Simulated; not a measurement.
# NaScSe2 (I-III-VI2 or I-V-VI2 ordering, started on the rocksalt lattice) (I4_1/amd): the gap up the ladder of methods

What gap does each level of theory give for NaScSe2 (I-III-VI2 or I-V-VI2 ordering, started on the rocksalt lattice) (I4_1/amd), and in what time?

Method: density functionals, hybrids and G0W0, plane waves, PAW.

The structure was built from a prototype and need not be the compound's stable phase.

## 1. The starting structure

It takes space group I4_1/amd (No. 141, tetragonal). The conventional cell has a = 5.618 Å, b = 5.618 Å, c = 11.613 Å, α = 90.00°, β = 90.00°, γ = 90.00°. Nearest to Na lie 6 Se at 2.82 to 3.13 Å. Se has 3 Sc at 2.68 to 2.82 Å and 3 Na at 2.82 to 3.13 Å nearest. Nearest to Sc lie 6 Se at 2.68 to 2.82 Å. It derives from Na1Sc1Se2. Farther neighbours and most contacts between anions are not listed.

Structure file:

```cif
data_structure
_symmetry_space_group_name_H-M 'I4_1/amd:1'
_symmetry_Int_Tables_number 141
_cell_length_a 5.6179
_cell_length_b 5.6179
_cell_length_c 11.6134
_cell_angle_alpha 90.000
_cell_angle_beta 90.000
_cell_angle_gamma 90.000
_cell_volume 366.52
loop_
_atom_site_label
_atom_site_type_symbol
_atom_site_symmetry_multiplicity
_atom_site_Wyckoff_symbol
_atom_site_fract_x
_atom_site_fract_y
_atom_site_fract_z
_atom_site_occupancy
Na1 Na 4 a 0.00000 0.50000 0.25000 1
Se1 Se 8 e 0.50000 0.00000 0.48049 1
Sc1 Sc 4 b 0.50000 0.00000 0.25000 1
```

The structure was relaxed with PBE. The runs that relaxed it are not among those shown. The default PAW set here is soft_2. Its files were made with PBE.

## 2. PBE on the 6×6×6 mesh

Levels along a band path and on the mesh show where this functional puts the band edges.

This step: DFT, PBE, plane waves, PAW.

Contents of input.yaml:

```yaml
crystal:
  lattice:
    - [-2.8089257967, 2.8089257967, 5.8067233058]
    - [2.8089257967, -2.8089257967, 5.8067233058]
    - [2.8089257967, 2.8089257967, -5.8067233058]
  atoms:
    - { symbol: Na, position: [0.75, 0.25, 0.5] }
    - { symbol: Se, position: [0.4804907752, -0.0195092248, 0.5] }
    - { symbol: Na, position: [0.0, 0.0, 0.0] }
    - { symbol: Se, position: [0.7304907752, 0.7304907752, 0.0] }
    - { symbol: Sc, position: [0.25, 0.75, 0.5] }
    - { symbol: Se, position: [0.0195092248, 0.5195092248, 0.5] }
    - { symbol: Sc, position: [0.5, 0.5, 0.0] }
    - { symbol: Se, position: [0.2695092248, 0.2695092248, 0.0] }
kpoints:
  mp_grid: { grid: [6, 6, 6] }
  band_path:
    path:
      - [[0.0, 0.0, 0.0], [0.0, 0.0, 0.5], [0.25, 0.25, 0.25], [0.0, 0.5, 0.0], [0.0, 0.0, 0.0], [0.5, 0.5, -0.5], [0.3125, 0.6875, -0.3125]]
      - [[-0.3125, 0.3125, 0.3125], [0.0, 0.0, 0.0]]
      - [[0.0, 0.0, 0.5], [-0.125, 0.125, 0.5]]
      - [[0.5, 0.5, -0.125], [0.5, 0.5, -0.5]]
    npoints: 10
hamiltonian:
  xc: pbe
scf:
  occupations: { method: fermi_dirac, width: 0.02 }
  n_extra_bands: 6
output:
  eigenvalues: true
  forces: true
  stress: true
  write_density: true
  write_potential: true
  elf: true
  volumetric_format: npy
```

Command:

```sh
$ dft run input.yaml --threads 4 --pin off --max-ram 17510MiB --backend cpu --events-out ev --progress --plain --runs-dir out
```

Numbers of over 12 decimals in the logs are rounded to 6 here.

Output:

```text
scf.n_extra_bands = 6 over 52 filled bands (N_el = 104.0): the run solves 58 bands
Engine: dft, aarch64-unknown-linux-gnu
Pseudopotentials: kind: paw
Pseudopotential: Na, paw, valence charge 9, recommended cutoff 420 eV (normal), Na.paw
Pseudopotential: Se, paw, valence charge 16, recommended cutoff 420 eV (normal), Se.paw
Pseudopotential: Sc, paw, valence charge 11, recommended cutoff 420 eV (normal), Sc.paw
Functional definition: PBE
  parameter kappa = 0.804
  parameter beta = 0.066725
  exchange = pbe_x(kappa = kappa, mu = beta*pi^2/3)
  correlation = pbe_c(beta = beta)
Crystal: 8 atoms, lattice volume = 183.262 Å³
Basis set: ecut = 420 eV, 3579 PW (Γ), exchange–correlation on 96×96×96 points (8 copies of the dense FFT grid, shifted against one another)
Bands: 58, of which v1, the nominal top of the filled ones, is band 52 counted from 1 (51 counted from 0)
Symmetry: 16 space group operations
Space group: I41/amd (ITA 141), of the structure as read, at distance tolerance 5.7e-5 Å
k-points: 30 of 216
Non-local potential: Na, projectors of the file, l = 0: 3, l = 1: 2, l = 2: 1
Non-local potential: Se, projectors of the file, l = 0: 2, l = 1: 2, l = 2: 3, l = 3: 1
Non-local potential: Sc, projectors of the file, l = 0: 3, l = 1: 2, l = 2: 3, l = 3: 1
PAW form: soft (Blöchl's): semilocal exchange-correlation on the pseudo side does not see the compensation charge
PAW one-centre angular grid: Na, 110 points (default); XC on 64 Gauss nodes
PAW one-centre angular grid: Se, 590 points (default); XC on 64 Gauss nodes
PAW one-centre angular grid: Sc, 590 points (default); XC on 64 Gauss nodes
Initial density: superposition of atomic densities (neutral atoms: chi_scale 0, normalization atom), corrected by the library's trained network
Initial wavefunctions: pseudopotential atomic-orbital guess
Functional: x = pbe(κ = 0.804, μ = 0.219515), c = pbe(β = 0.066725)
SCF iter   1: F=—  HF=-29132.819637 eV  |F-HF|=—  |Δ(HF+E_count)|=         —  Δρ=1.14e-3  dr2=1.65e-3  ethr=1.77e-3  ⟨swp⟩=5.9  Hψ=5994  notcnv=0
preconditioner: auto → Resta (q_TF=auto, 2.482 Å⁻¹)  ε∞=6.5  [insulator: Δε(μ)=1.159 eV  Ē_g=6.632 eV  σ=0.020 eV  W_gap=1.00  n_scr=36 (ndim 8)  ℏωp=15.5 eV  f_vac=0.018  D(μ)=0.00/eV (n_scr^D=0)  ε∞_Penn≈6.5]
SCF iter   2: F=—  HF=-29132.820318 eV  |F-HF|=—  |Δ(HF+E_count)|=   6.81e-4  Δρ=6.14e-4  dr2=3.94e-4  ethr=1.58e-6  ⟨swp⟩=2.0  Hψ=3789  notcnv=0  defer=49
SCF iter   3: F=—  HF=-29132.820535 eV  |F-HF|=—  |Δ(HF+E_count)|=   2.18e-4  Δρ=3.11e-4  dr2=1.08e-4  ethr=3.79e-7  ⟨swp⟩=2.0  Hψ=3130  notcnv=0  defer=49
SCF iter   4: F=—  HF=-29132.820637 eV  |F-HF|=—  |Δ(HF+E_count)|=   1.02e-4  Δρ=5.32e-5  dr2=5.97e-6  ethr=1.04e-7  ⟨swp⟩=2.0  Hψ=2171  notcnv=0  defer=49
SCF iter   5: F=—  HF=-29132.820627 eV  |F-HF|=—  |Δ(HF+E_count)|=   1.02e-5  Δρ=2.00e-5  dr2=9.69e-7  ethr=5.74e-9  ⟨swp⟩=2.0  Hψ=2531  notcnv=0  defer=49
SCF iter   6: F=-29132.820628 eV  HF=-29132.820628 eV  |F-HF|=9.23e-8  |Δ(HF+E_count)|=   4.95e-7  Δρ=5.83e-6  dr2=6.65e-8  ethr=9.62e-11  ⟨swp⟩=7.9  Hψ=11907  notcnv=0
SCF 1 converged in 6 iterations: F = -29132.820628 eV  dr2 = 6.65e-8
[...]
NSCF: frozen V_eff on 94 k-points
SCF converged after 6 iterations
Free energy (F): -29132.820628 eV
Harris-Foulkes:  -29132.820628 eV  (|F-HF|=9.23e-8)
Internal energy: -29132.820628 eV  (E = F + TS)
E sigma→0 (E₀):  -29132.820628 eV
Fermi energy:    7.632052 eV
--- Per-component energies (eV) ---
  E_band       = -2267.425969
  E_kinetic    = 1242.028355
  E_local      = -13884.466004  (includes V_loc(G=0)·N_el)
  E_nonlocal   = -1995.162405
  E_hartree    = 6278.505598
  E_xc         = -709.006730
  E_vxc        = -758.539914  (∫ρ·V_xc dr)
  E_paw        = -10078.169414  (= ΣΔE_a)
  E_vpaw       = 571.680146  (= ΣTr[D̂ρ^β])
  E_aug_tail   = -0.002417  (compensation charges beyond the density's cutoff)
  E_ewald      = -9986.547610
  E_smearing   = -0.000000  (= −TS)
  E_closure    = -0.000000  (closes the sum)
  Σ components = -29132.820628   (vs F -29132.820628, Δ=0.00e0)
--- Forces (eV/Å), atoms counted from 1 ---
  atom   1  Na    -0.00000000    -0.00000000    -0.00000000
  atom   2  Se    -0.00000000    -0.00000000    -0.00016926
  atom   3  Na     0.00000000     0.00000000     0.00000000
  atom   4  Se    -0.00000000     0.00000000    -0.00016926
  atom   5  Sc     0.00000000     0.00000000    -0.00000000
  atom   6  Se     0.00000000     0.00000000     0.00016926
  atom   7  Sc    -0.00000000    -0.00000000     0.00000000
  atom   8  Se     0.00000000     0.00000000     0.00016926
  max |Σ_I F_I| component: 4.34e-19 eV/Å
--- Stress (GPa, compression-positive) ---
       -0.019349      -0.000000      -0.000000
       -0.000000      -0.019349       0.000000
       -0.000000      -0.000000      -0.011511
  P = ⅓ Tr σ = -0.0167 GPa (-0.167 kbar)
--- Band table (eV; the first three rows and the last of 30) ---
  k-point 0: bands = [... 48 lower, 6.0824, 7.0367, 7.0367, 7.0544, 8.2007, 9.0102, 9.0212, 9.0212, ... 2 higher]
  k-point 1: bands = [... 48 lower, 6.0496, 6.1414, 6.6631, 6.7945, 8.7113, 9.0190, 9.0467, 9.1913, ... 2 higher]
  k-point 2: bands = [... 48 lower, 5.5924, 6.0297, 6.4651, 6.5827, 9.1180, 9.3850, 9.3860, 9.4874, ... 2 higher]
  k-point 29: bands = [... 48 lower, 5.8505, 5.8505, 6.4057, 6.4057, 8.5881, 8.5881, 8.8764, 8.8764, ... 2 higher]
```

The job ended after 16 s (4 threads of Arm Neoverse V1, shared host; peak memory 0.94 GiB).

This step gave:

```
pressure             : -0.01674 GPa
filled bands         : 52
gap                  : 1.146 eV
valence top at       : Γ
conduction bottom at : Γ
least direct gap     : 1.146 eV
```

Over mesh and path the gap is 1.146 eV, direct, at k = Γ.

## 3. PBE+SOC on the 6×6×6 mesh

This run has two-component orbitals with spin-orbit coupling.

This step: DFT, PBE with spin-orbit coupling, plane waves, PAW.

input.yaml, the sections that differ from step 2:

```yaml
kpoints:
  mp_grid: { grid: [6, 6, 6] }
  band_path:
    path:
      - [0.0, 0.0, 0.0]
      - [0.0, 0.0, 0.5]
      - [0.25, 0.25, 0.25]
      - [0.0, 0.5, 0.0]
      - [0.5, 0.5, -0.5]
      - [0.3125, 0.6875, -0.3125]
      - [-0.3125, 0.3125, 0.3125]
      - [-0.125, 0.125, 0.5]
    npoints: 1
scf:
  occupations: { method: fermi_dirac, width: 0.02 }
  n_extra_bands: 12
magnetization:
  noncollinear: true
  spin_orbit: true
# crystal, hamiltonian, output: as in step 2
```

Output:

```text
[...]
non-collinear run that drives no moment, with spin-orbit: no starting moment large enough to seed its density (crystal.atoms[].spin), no starting occupations that ask for one, no magnetisation constraint and no magnetic field, so the semilocal B_xc is pinned to zero
Crystal: 8 atoms, lattice volume = 183.262 Å³
Basis set: ecut = 420 eV, 3579 PW (Γ), exchange–correlation on 96×96×96 points (8 copies of the dense FFT grid, shifted against one another)
Bands: 116, of which v1, the nominal top of the filled ones, is band 104 counted from 1 (103 counted from 0)
Symmetry: 16 space group operations + 16 with time reversal
[...]
k-points: 30 of 216
Projection manifold: j_resolved (fully-relativistic pseudo-atomic orbitals)
[...]
atom   4  Se    -0.00000000    -0.00000000     0.00093175
  atom   5  Sc     0.00000000     0.00000000    -0.00000000
  atom   6  Se     0.00000000    -0.00000000    -0.00093175
  atom   7  Sc    -0.00000000    -0.00000000     0.00000000
  atom   8  Se     0.00000000     0.00000000    -0.00093175
  max |Σ_I F_I| component: 1.01e-18 eV/Å
--- Stress (GPa, compression-positive) ---
       -0.013597      -0.000000      -0.000000
       -0.000000      -0.013597       0.000000
       -0.000000       0.000000      -0.002106
  P = ⅓ Tr σ = -0.0098 GPa (-0.098 kbar)
--- Band table (eV; the first three rows and the last of 30) ---
  k-point 0: bands = [... 100 lower, 7.1710, 7.1710, 7.1865, 7.1865, 8.2018, 8.2018, 9.0085, 9.0085, ... 8 higher]
  k-point 1: bands = [... 100 lower, 6.6263, 6.6263, 6.8672, 6.8672, 8.7126, 8.7126, 9.0164, 9.0164, ... 8 higher]
  k-point 2: bands = [... 100 lower, 6.4750, 6.4750, 6.5984, 6.5984, 9.1194, 9.1194, 9.3851, 9.3851, ... 8 higher]
  k-point 29: bands = [... 100 lower, 6.4226, 6.4226, 6.4226, 6.4226, 8.5893, 8.5893, 8.5893, 8.5893, ... 8 higher]
[key lines of the parts left out:]
SCF converged after 10 iterations
Magnetization: |M| = 0.0000 μB,  M = (+0.0000, +0.0000, +0.0000) μB
Free energy (F): -29133.625489 eV
Fermi energy:    7.696406 eV
```

Wall time 83 s (4 threads); peak memory 2.1 GiB; 5.4 min of CPU time.

Numbers from this step:

* pressure: -0.009766 GPa
* gap: 1.015 eV
* valence top at: Γ
* conduction bottom at: Γ
* least direct gap: 1.015 eV

Over mesh and listed points the gap is 1.015 eV, direct, at k = Γ. PBE+SOC against PBE: 1.015 − 1.146 = −0.131 eV, with the same mesh, set of files (read in its fully relativistic form for the spin-orbit run) and cutoff, and both edges at the same k points. The spin-orbit run sees mesh and listed points alone, so its gap is an upper bound: the coupling can move an edge off these points, and the change over the zone, its sign included where it is small, is not known.

## 4. HSE06 on the 4×4×4 mesh

HSE06 mixes in a quarter of exact exchange at short range.

This step: DFT, HSE06, plane waves, PAW.

input.yaml: that of step 3 with these lines changed.

```diff
@@ -15,3 +15,3 @@
 kpoints:
-  mp_grid: { grid: [6, 6, 6] }
+  mp_grid: { grid: [4, 4, 4] }
   band_path:
@@ -28,16 +28,7 @@
 hamiltonian:
-  xc: pbe
+  xc: hse06
 scf:
-  occupations: { method: fermi_dirac, width: 0.02 }
-  n_extra_bands: 12
-magnetization:
-  noncollinear: true
-  spin_orbit: true
+  occupations: { method: fixed }
+  n_extra_bands: 6
 output:
   eigenvalues: true
-  forces: true
-  stress: true
-  write_density: true
-  write_potential: true
-  elf: true
-  volumetric_format: npy
```

Output:

```text
[...]
davidson cushion auto → on  (no smearing: the cushion is to keep the highest requested band from converging to the state above it; pin scf.eigensolver.cushion to override)
Crystal: 8 atoms, lattice volume = 183.262 Å³
Basis set: ecut = 420 eV, 3579 PW (Γ)
Bands: 58, of which v1, the nominal top of the filled ones, is band 52 counted from 1 (51 counted from 0)
Symmetry: 16 space group operations
[...]
k-points: 13 of 64
[...]
Fermi energy:    6.533029 eV
[...]
--- Band table (eV; the first three rows and the last of 13) ---
  k-point 0: bands = [... 48 lower, 5.4618, 6.5255, 6.5330, 6.5330, 8.6047, 9.5597, 9.5597, 9.6115, ... 2 higher]
  k-point 1: bands = [... 48 lower, 4.8572, 5.6293, 5.9286, 5.9843, 9.5123, 9.7177, 9.7601, 9.9598, ... 2 higher]
  k-point 2: bands = [... 48 lower, 4.9049, 4.9049, 6.2490, 6.2490, 10.0061, 10.0061, 10.3568, 10.3568, ... 2 higher]
  k-point 12: bands = [... 48 lower, 5.2634, 5.2634, 5.8322, 5.8322, 9.0796, 9.0796, 9.2608, 9.2608, ... 2 higher]
[key lines of the parts left out:]
Free energy (F): -29140.525457 eV
```

Wall time 3.4 min (4 threads); peak memory 4.4 GiB.

This step gave:

```
gap                     : 2.072 eV
valence top at          : Γ
conduction bottom at    : Γ
least direct gap        : 2.072 eV
exact-exchange fraction : 0.25
```

Over mesh and listed points the gap is 2.072 eV, direct, at k = Γ. HSE06 against PBE: 2.072 − 1.146 = +0.926 eV. The runs also differ in mesh (6×6×6 and 4×4×4), so how much of this comes from the functional alone is not known.

## 5. G0W0@PBE, 4×4×4 mesh, 547 empty bands, screening to 120 eV

G0W0 replaces the xc potential by a self-energy built once from the orbitals of the start. Levels are corrected in the window of bands that the input names, at points of the mesh.

This step: G0W0 on PBE, plane waves, PAW.

input.yaml: that of step 4 with these lines changed.

```diff
@@ -16,19 +16,11 @@
   mp_grid: { grid: [4, 4, 4] }
-  band_path:
-    path:
-      - [0.0, 0.0, 0.0]
-      - [0.0, 0.0, 0.5]
-      - [0.25, 0.25, 0.25]
-      - [0.0, 0.5, 0.0]
-      - [0.5, 0.5, -0.5]
-      - [0.3125, 0.6875, -0.3125]
-      - [-0.3125, 0.3125, 0.3125]
-      - [-0.125, 0.125, 0.5]
-    npoints: 1
 hamiltonian:
-  xc: hse06
+  xc: pbe
 scf:
   occupations: { method: fixed }
-  n_extra_bands: 6
-output:
-  eigenvalues: true
+gw:
+  n_empty_bands: 547
+  ecut_chi: 120.0
+  qp_bands: [v2, c2]
+  qp_kpoints: band_edges
+  screening: { model: contour_deformation }
```

Output:

```text
[...]
Crystal: 8 atoms, lattice volume = 183.262 Å³
Basis set: ecut = 420 eV, 3579 PW (Γ)
Bands: 63, of which v1, the nominal top of the filled ones, is band 52 counted from 1 (51 counted from 0)
Symmetry: 16 space group operations
[...]
k-points: 13 of 64
[...]
2    54      9.3529   -10.0543    -7.1309   -18.1295  0.6633    10.3387    10.2972  root
[...]
12    51      6.4065   -16.9256     1.8091   -14.4486  0.7337     5.7265     5.7387  root
    12    52      6.4065   -16.9256     1.8091   -14.4486  0.7337     5.7265     5.7387  root
    12    53      8.5842    -9.0327    -6.1042   -15.9554  0.6968     9.4247     9.4026  root
    12    54      8.5842    -9.0327    -6.1042   -15.9554  0.6968     9.4247     9.4026  root
[key lines of the parts left out:]
SCF converged after 6 iterations
Free energy (F): -29132.812997 eV
Fermi energy:    7.054951 eV
```

Wall time 17 min (4 threads); peak memory 2.9 GiB.

Numbers from this step:

- bands summed: 599
- RPA ε∞ on this mesh (eigenvalues): 7.269, 8.191, 8.191
- plane waves in the screening matrix: 543
- G0W0 gap over the corrected points: 2.523 eV
- k of the valence top: 0, 0, 0
- k of the conduction bottom: 0, 0, 0
- starting gap on the mesh: 1.142 eV
- Z at the valence top: 0.7481
- Z at the conduction bottom: 0.7138
- least direct G0W0 gap over the corrected points: 2.523 eV

Over 9 of 13 irreducible mesh points the G0W0 gap is 2.523 eV, direct, at k = Γ. The PBE gap of this run on the mesh is 1.142 eV. The two states that bound the G0W0 gap lie that far apart at the start, so the correction of the gap is 2.523 − 1.142 = +1.381 eV.

## 6. Gap and time by level

Each gap is the least one over the points named; times are wall times on shared hosts, not benchmarks. A G0W0 time includes the run's own self-consistent start. Runs with listed points see these and the mesh alone, so an edge that moves elsewhere is missed. Rows marked * are further runs, not shown as steps, whose inputs differ from the G0W0 step on the same start in the columns given; solver thresholds can differ too.

```tsv
level	mesh	files, cutoff	bands summed, screening	points	gap (eV)	valence top	conduction bottom	least direct gap (eV)	time
PBE	6×6×6	soft_2 PAW, 420 eV	-	mesh and path	1.146	Γ	Γ	1.146	16 s
PBE+SOC	6×6×6	soft_2 PAW, 420 eV	-	mesh and listed points	1.015	Γ	Γ	1.015	83 s
HSE06	4×4×4	soft_2 PAW, 420 eV	-	mesh and listed points	2.072	Γ	Γ	2.072	3.4 min
G0W0@PBE*	4×4×4	soft_2 PAW, 420 eV	190, 48 eV	9 of 13 irreducible mesh points	2.358	Γ	Γ	2.358	1.9 min
G0W0@PBE	4×4×4	soft_2 PAW, 420 eV	599, 120 eV	9 of 13 irreducible mesh points	2.523	Γ	Γ	2.523	17 min
```

## 7. What came out

| Item | Value |
| --- | --- |
| PBE, over mesh and path | 1.146 eV |
| PBE+SOC, over mesh and listed points | 1.015 eV |
| HSE06, over mesh and listed points | 2.072 eV |
| G0W0@PBE (599 bands, 4×4×4), over 9 of 13 irreducible mesh points | 2.523 eV |
| known limits | finite bands, screening cutoff and k mesh; no spin-orbit coupling in G0W0 |

What this shows: The rows run from 1.015 eV (PBE+SOC) to 2.523 eV (G0W0@PBE (599 bands, 4×4×4)). They differ in mesh, bands and screening cutoff of G0W0 and the points over which the gap was sought as well as in level, so only pairs that share these are like for like. PBE+SOC against PBE: 1.015 − 1.146 = −0.131 eV, with the same mesh, set of files (read in its fully relativistic form for the spin-orbit run) and cutoff, and both edges at the same k points. The spin-orbit run sees mesh and listed points alone, so its gap is an upper bound: the coupling can move an edge off these points, and the change over the zone, its sign included where it is small, is not known. G0W0@PBE (599 bands, 4×4×4) moves the gap of its own start on the mesh by 2.523 − 1.142 = +1.381 eV, between the same two levels. Both edges that PBE shows over mesh and path lie at k points where levels were corrected. Levels at other points were not corrected, so a lower G0W0 gap elsewhere in the zone is not ruled out. What spin-orbit coupling does to the G0W0 levels was not computed, so no sum with the G0W0 gap is formed. For G0W0@PBE: from 190 bands and 48 eV to 599 bands and 120 eV the gap moves by 2.523 − 2.358 = +0.165 eV; bands and screening cutoff rise together, so their parts are not told apart. Two runs can't test a law of convergence, so the limit is not known. The G0W0 runs are scalar-relativistic. No pair of G0W0 runs that differ in the mesh alone is shown (4×4×4 is a supercell whose nearest images lie 22 Å apart), so the error from the mesh is not known here. G0W0 is shown with one set of atomic data (soft_2 PAW), so the error from the files is not known here.

[Paths, hosts, dates, memory and timing lines, banners, echoed tables and standing remarks are left out of the program output.]

[Logs are printed without paths, hosts, clocks, repeated set-up lines and the standing remarks that a program may print on its own settings, such as how far it seeks lower states.]

[Runs of the session that timed out or met a known fault of the program may be left out.]

[Cells called generated may have been cut or substituted from an entry of the Crystallography Open Database or the Materials Project.]

[Hosts, paths, dates, database ids (printed as entryN), source tags and the programs' standing remarks are cut or masked in the printed files.]

[Where an RPA ε∞ is given, it is that of the G0W0 mesh and is not shown converged in it. Names of k-points follow the symmetry that the program found, which can be lower than the space group named. Band edges on a path are those of the sampled points; other points can move an edge, and change direct to indirect where valleys lie close.]

[Hybrid gaps are those of their k-mesh and are not shown converged in it.]
